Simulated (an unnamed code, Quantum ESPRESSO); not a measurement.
# ScB3 (Pm-3m): zone-centre phonons

Wanted: the vibrations of ScB3 (Pm-3m) at Γ, by two programs.

Main program and level: Quantum ESPRESSO 7.5; DFT PBE, scalar-relativistic, plane waves, GBRV ultrasoft pseudopotentials.

The structure was built from a prototype and need not be the compound's stable phase.

**1. The starting structure**

The structure is cubic, space group Pm-3m (No. 221). Conventional cell: a = 3.644 Å, b = 3.644 Å, c = 3.644 Å, α = 90.00°, β = 90.00°, γ = 90.00°. Nearest to Sc lie 12 B at 2.58 Å. Nearest to B lie 4 Sc at 2.58 Å and 8 B at 2.58 Å. Farther neighbours are not listed.

**2. A probe with smearing**

A cheap run with smearing and empty bands tells whether the crystal has a gap, which decides between fixed occupations and smearing later on.

The input, probe.in:

```
 &control
    calculation='scf',
    prefix='x',
    outdir='./tmp',
    pseudo_dir='./pseudo',
    tprnfor=.true.,
    tstress=.true.,
    verbosity='high',
 /
 &system
    ibrav=0,
    nat=4,
    ntyp=2,
    ecutwfc=40.0,
    ecutrho=240.0,
    occupations='smearing',
    smearing='gaussian',
    degauss=0.01,
 /
 &electrons
    conv_thr=1.0d-07,
    mixing_beta=0.7,
    electron_maxstep=100,
 /
ATOMIC_SPECIES
 Sc     44.9559  Sc.upf
 B      10.8100  B.upf
CELL_PARAMETERS angstrom
     3.644330000    0.000000000    0.000000000
     0.000000000    3.644330000    0.000000000
     0.000000000    0.000000000    3.644330000
ATOMIC_POSITIONS crystal
 Sc     0.000000000   0.000000000   0.000000000
 B      0.000000000   0.500000000   0.500000000
 B      0.500000000   0.000000000   0.500000000
 B      0.500000000   0.500000000   0.000000000
K_POINTS automatic
 6 6 6 0 0 0
```

Command:

```sh
OMP_NUM_THREADS=1 mpirun -n 4 pw.x -nk 4 -in probe.in > probe.out
```

The program printed:

```text
[banners, grids, parts of the stress and lines that vanish by symmetry left out]
Program PWSCF v.7.5
     Message from routine setup:
     using ibrav=0 with symmetry is DISCOURAGED, use correct ibrav instead
[...]
kinetic-energy cutoff     =      40.0000  Ry
     charge density cutoff     =     240.0000  Ry
     scf convergence threshold =      1.0E-07
[...]
Exchange-correlation=  SLA  PW   PBX  PBC
                           (   1   4   3   4   0   0   0)
[...]
48 Sym. Ops., with inversion, found
[...]
(     0          1          0      )
                  (     0          0          1      )
[...]
(  0.0000000  1.0000000  0.0000000 )
                  (  0.0000000  0.0000000  1.0000000 )
[...]
(     0         -1          0      )
                  (     0          0          1      )
[...]
(     1          0          0      )
[...]
( -1.0000000  0.0000000  0.0000000 )
                  (  0.0000000  1.0000000  0.0000000 )
[...]
number of k points=    20  Gaussian smearing, width (Ry)=  0.0100
[...]
End of self-consistent calculation
[...]
the Fermi energy is     8.7499 ev
!    total energy              =    -113.25165820 Ry
[...]
convergence has been achieved in   6 iterations
[...]
atom    1 type  1   force =     0.00000000    0.00000000    0.00000000
     atom    2 type  2   force =     0.00000000    0.00000000    0.00000000
     atom    3 type  2   force =     0.00000000    0.00000000    0.00000000
     atom    4 type  2   force =     0.00000000    0.00000000    0.00000000
[...]
Total force =     0.000000     Total SCF correction =     0.000000
[...]
total   stress  (Ry/bohr**3)                   (kbar)     P=     -262.27
[...]
XML data file, charge density, pseudopotentials, collected wavefunctions

   JOB DONE.
```

Wall time 2.4 s (4 MPI ranks of Intel Xeon 6975P-C (Granite Rapids), shared host); 8.7 s of CPU time.

Numbers from this step:

```yaml
volume_per_atom: 12.10 Å³
pressure: -26.23 GPa
gap_on_the_k_mesh: 0 eV
```

No gap opens on this mesh, so smearing is kept; the start stands at -26 GPa.

**3. Relaxing the cell and atoms**

Frequencies change by per cents with a per cent of volume, so the structure is first brought to rest at this level of theory.

The input, relax.in:

```
 &control
    calculation='vc-relax',
    prefix='x',
    outdir='./tmp',
    pseudo_dir='./pseudo',
    tprnfor=.true.,
    tstress=.true.,
    forc_conv_thr=2.0d-05,
    etot_conv_thr=1.0d-07,
    nstep=40,
 /
 &system
    ibrav=0,
    nat=4,
    ntyp=2,
    ecutwfc=40.0,
    ecutrho=240.0,
    occupations='smearing',
    smearing='mv',
    degauss=0.02,
 /
 &electrons
    conv_thr=1.0d-11,
    mixing_beta=0.7,
    electron_maxstep=100,
 /
 &ions
 /
 &cell
    press_conv_thr=0.1,
 /
ATOMIC_SPECIES
 Sc     44.9559  Sc.upf
 B      10.8100  B.upf
CELL_PARAMETERS angstrom
     3.644330000    0.000000000    0.000000000
     0.000000000    3.644330000    0.000000000
     0.000000000    0.000000000    3.644330000
ATOMIC_POSITIONS crystal
 Sc     0.000000000   0.000000000   0.000000000
 B      0.000000000   0.500000000   0.500000000
 B      0.500000000   0.000000000   0.500000000
 B      0.500000000   0.500000000   0.000000000
K_POINTS automatic
 8 8 8 0 0 0
```

Command:

```sh
OMP_NUM_THREADS=1 mpirun -n 4 pw.x -nk 4 -in relax.in > relax.out
```

The program printed:

```text
[banners, grids, parts of the stress and lines that vanish by symmetry left out]
[banner, memory and clock lines left out]
Program PWSCF v.7.5

[...]
kinetic-energy cutoff     =      40.0000  Ry
     charge density cutoff     =     240.0000  Ry
     scf convergence threshold =      1.0E-11
[...]
energy convergence thresh.=      1.0E-07
     force convergence thresh. =      2.0E-05
     press convergence thresh. =      1.0E-01
     Exchange-correlation=  SLA  PW   PBX  PBC
                           (   1   4   3   4   0   0   0)
[...]
48 Sym. Ops., with inversion, found
[...]
number of k points=    35  Marzari-Vanderbilt smearing, width (Ry)=  0.0200
[...]
End of self-consistent calculation
[...]
the Fermi energy is     8.7607 ev
!    total energy              =    -113.25009227 Ry
[...]
convergence has been achieved in  10 iterations
[...]
atom    1 type  1   force =     0.00000000    0.00000000    0.00000000
     atom    2 type  2   force =     0.00000000    0.00000000    0.00000000
     atom    3 type  2   force =     0.00000000    0.00000000    0.00000000
     atom    4 type  2   force =     0.00000000    0.00000000    0.00000000
     Total force =     0.000000     Total SCF correction =     0.000000
[...]
total   stress  (Ry/bohr**3)                   (kbar)     P=     -265.04
[...]
number of bfgs steps    =   0
[...]
CELL_PARAMETERS (angstrom)
[...]
ATOMIC_POSITIONS (crystal)
Sc               0.0000000000        0.0000000000        0.0000000000
B                0.0000000000        0.5000000000        0.5000000000
B                0.5000000000        0.0000000000        0.5000000000
B                0.5000000000        0.5000000000        0.0000000000
[...]
New effective cutoffs (rho, wfc):  262.88   43.86
[...]
End of self-consistent calculation
[...]
the Fermi energy is    10.5436 ev
!    total energy              =    -113.31691149 Ry
[...]
convergence has been achieved in  16 iterations
[...]
atom    1 type  1   force =     0.00000000    0.00000000    0.00000000
     atom    2 type  2   force =     0.00000000    0.00000000    0.00000000
     atom    3 type  2   force =     0.00000000    0.00000000    0.00000000
     atom    4 type  2   force =     0.00000000    0.00000000    0.00000000
     Total force =     0.000000     Total SCF correction =     0.000000
[...]
total   stress  (Ry/bohr**3)                   (kbar)     P=     -186.46
[...]
number of bfgs steps    =   1
[...]
CELL_PARAMETERS (angstrom)
[...]
ATOMIC_POSITIONS (crystal)
[...]
New effective cutoffs (rho, wfc):  304.43   50.79
[...]
End of self-consistent calculation
[...]
the Fermi energy is    13.5514 ev
!    total energy              =    -113.33516535 Ry
[...]
convergence has been achieved in  19 iterations
[...]
atom    1 type  1   force =     0.00000000    0.00000000    0.00000000
     atom    2 type  2   force =     0.00000000    0.00000000    0.00000000
     atom    3 type  2   force =     0.00000000    0.00000000    0.00000000
     atom    4 type  2   force =     0.00000000    0.00000000    0.00000000
     Total force =     0.000000     Total SCF correction =     0.000000
[...]
total   stress  (Ry/bohr**3)                   (kbar)     P=      159.48
[...]
Total force =     0.000000     Total SCF correction =     0.000000
[...]
total   stress  (Ry/bohr**3)                   (kbar)     P=      -32.31
[...]
number of bfgs steps    =   3
[...]
CELL_PARAMETERS (angstrom)
[...]
ATOMIC_POSITIONS (crystal)
[...]
New effective cutoffs (rho, wfc):  288.86   48.19
[...]
End of self-consistent calculation
[...]
the Fermi energy is    12.4329 ev
!    total energy              =    -113.34441470 Ry
[...]
convergence has been achieved in   8 iterations
[...]
Total force =     0.000000     Total SCF correction =     0.000000
[...]
total   stress  (Ry/bohr**3)                   (kbar)     P=       -3.67
[...]
number of bfgs steps    =   4
[...]
CELL_PARAMETERS (angstrom)
[...]
ATOMIC_POSITIONS (crystal)
[...]
New effective cutoffs (rho, wfc):  289.27   48.26
[...]
End of self-consistent calculation
[...]
the Fermi energy is    12.4623 ev
!    total energy              =    -113.34442105 Ry
[...]
convergence has been achieved in   9 iterations
[...]
Total force =     0.000000     Total SCF correction =     0.000000
[...]
total   stress  (Ry/bohr**3)                   (kbar)     P=        0.11
[...]
number of bfgs steps    =   5
[...]
small trust_radius: resetting bfgs history
[...]
CELL_PARAMETERS (angstrom)
[...]
ATOMIC_POSITIONS (crystal)
[...]
New effective cutoffs (rho, wfc):  289.26   48.26
[...]
End of self-consistent calculation
[...]
the Fermi energy is    12.4615 ev
!    total energy              =    -113.34442105 Ry
[...]
convergence has been achieved in   5 iterations
[...]
atom    1 type  1   force =     0.00000000    0.00000000    0.00000000
     atom    2 type  2   force =     0.00000000    0.00000000    0.00000000
     atom    3 type  2   force =     0.00000000    0.00000000    0.00000000
     atom    4 type  2   force =     0.00000000    0.00000000    0.00000000
     Total force =     0.000000     Total SCF correction =     0.000000
[...]
total   stress  (Ry/bohr**3)                   (kbar)     P=        0.01
[...]
bfgs converged in   7 scf cycles and   6 bfgs steps
[...]
End of BFGS Geometry Optimization
     Final enthalpy           =    -113.3444210518 Ry
     File ./tmp/x.bfgs deleted, as requested
[...]
CELL_PARAMETERS (angstrom)
[...]
ATOMIC_POSITIONS (crystal)
[...]
B                0.5000000000        0.0000000000        0.5000000000
B                0.5000000000        0.5000000000        0.0000000000
[...]
Final scf calculation at the relaxed structure.
[...]
kinetic-energy cutoff     =      40.0000  Ry
     charge density cutoff     =     240.0000  Ry
     scf convergence threshold =      1.0E-13
[...]
press convergence thresh. =      1.0E-01
     Exchange-correlation=  SLA  PW   PBX  PBC
                           (   1   4   3   4   0   0   0)
[...]
48 Sym. Ops., with inversion, found
[...]
number of k points=    35  Marzari-Vanderbilt smearing, width (Ry)=  0.0200
[...]
End of self-consistent calculation
[...]
the Fermi energy is    12.4616 ev
!    total energy              =    -113.34401438 Ry
[...]
convergence has been achieved in  12 iterations
[...]
atom    1 type  1   force =     0.00000000    0.00000000    0.00000000
     atom    2 type  2   force =     0.00000000    0.00000000    0.00000000
     atom    3 type  2   force =     0.00000000    0.00000000    0.00000000
     atom    4 type  2   force =     0.00000000    0.00000000    0.00000000
     Total force =     0.000000     Total SCF correction =     0.000000
[...]
total   stress  (Ry/bohr**3)                   (kbar)     P=       -0.41
[...]
XML data file, charge density, pseudopotentials, collected wavefunctions
```

The job ended after 18 s (4 MPI ranks; 73 s of CPU time).

Step by step:

| step | energy less that of the first step (eV) | largest force (eV/Å) | pressure (GPa) | volume (Å³) |
| --- | --- | --- | --- | --- |
| 1 | 0.0000 | 0.0000 | -26.50 | 48.40 |
| 2 | -0.9091 | 0.0000 | -18.65 | 42.15 |
| 3 | -1.1575 | 0.0000 | 15.95 | 33.82 |
| 4 | -1.2763 | 0.0000 | -3.23 | 37.21 |
| 5 | -1.2833 | 0.0000 | -0.37 | 36.59 |
| 6 | -1.2834 | 0.0000 | 0.01 | 36.52 |
| 7 | -1.2834 | 0.0000 | 0.00 | 36.52 |
| 8 | -1.2779 | 0.0000 | -0.04 | 36.52 |

| conventional cell, symmetrised | before | after | change |
| --- | --- | --- | --- |
| a (Å) | 3.644 | 3.318 | -9.0 % |
| b (Å) | 3.644 | 3.318 | -9.0 % |
| c (Å) | 3.644 | 3.318 | -9.0 % |
| volume (Å³/atom) | 12.10 | 9.13 | -24.6 % |

The last row of the table of steps is pw.x's closing run on a basis chosen anew for the final cell, so its energy can jump.

This step gave:

```yaml
volume_per_atom: 9.129 Å³
pressure: -0.04100 GPa
```

The volume changes by -24.6 % from the cell with which this run began.

**4. Self-consistent run for the response**

The response is built on this ground state, so it is converged far tighter than an energy would need. Smearing stays on, as the first look found no gap above 0.3 eV.

The input, scf.in:

```
 &control
    calculation='scf',
    prefix='x',
    outdir='./tmp',
    pseudo_dir='./pseudo',
    tprnfor=.true.,
    tstress=.true.,
 /
 &system
    ibrav=0,
    nat=4,
    ntyp=2,
    ecutwfc=40.0,
    ecutrho=240.0,
    occupations='smearing',
    smearing='mv',
    degauss=0.02,
 /
 &electrons
    conv_thr=1.0d-12,
    mixing_beta=0.7,
    electron_maxstep=100,
 /
ATOMIC_SPECIES
 Sc     44.9559  Sc.upf
 B      10.8100  B.upf
CELL_PARAMETERS angstrom
     3.317685064    0.000000000    0.000000000
     0.000000000    3.317685064    0.000000000
     0.000000000    0.000000000    3.317685064
ATOMIC_POSITIONS crystal
 Sc     0.000000000   0.000000000   0.000000000
 B      0.000000000   0.500000000   0.500000000
 B      0.500000000   0.000000000   0.500000000
 B      0.500000000   0.500000000   0.000000000
K_POINTS automatic
 8 8 8 0 0 0
```

Command:

```sh
OMP_NUM_THREADS=1 mpirun -n 4 pw.x -nk 4 -in scf.in > scf.out
```

The program printed:

```text
[banners, grids, parts of the stress and lines that vanish by symmetry left out]
[banner, memory and clock lines left out]
Program PWSCF v.7.5

[...]
kinetic-energy cutoff     =      40.0000  Ry
     charge density cutoff     =     240.0000  Ry
     scf convergence threshold =      1.0E-12
[...]
Exchange-correlation=  SLA  PW   PBX  PBC
                           (   1   4   3   4   0   0   0)
[...]
48 Sym. Ops., with inversion, found
[...]
number of k points=    35  Marzari-Vanderbilt smearing, width (Ry)=  0.0200
[...]
End of self-consistent calculation
[...]
the Fermi energy is    12.4616 ev
!    total energy              =    -113.34401438 Ry
[...]
convergence has been achieved in  10 iterations
[...]
atom    1 type  1   force =     0.00000000    0.00000000    0.00000000
     atom    2 type  2   force =     0.00000000    0.00000000    0.00000000
     atom    3 type  2   force =     0.00000000    0.00000000    0.00000000
     atom    4 type  2   force =     0.00000000    0.00000000    0.00000000
     Total force =     0.000000     Total SCF correction =     0.000000
[...]
total   stress  (Ry/bohr**3)                   (kbar)     P=       -0.41
[...]
XML data file, charge density, pseudopotentials, collected wavefunctions
```

Elapsed: 2.9 s, on 4 MPI ranks; 11 s of CPU time.

The cell stands at -0.041 GPa, close enough for phonons.

[end of part 1 of 3]

[Host names and launcher messages were left out of these logs when they were recorded.]

[Logs are printed without paths, hosts, clocks, repeated set-up lines and the standing remarks that a program may print on its own settings, such as how far it seeks lower states.]

[Hosts, paths, dates, database ids (printed as entryN), source tags and the programs' standing remarks are cut or masked in the printed files.]
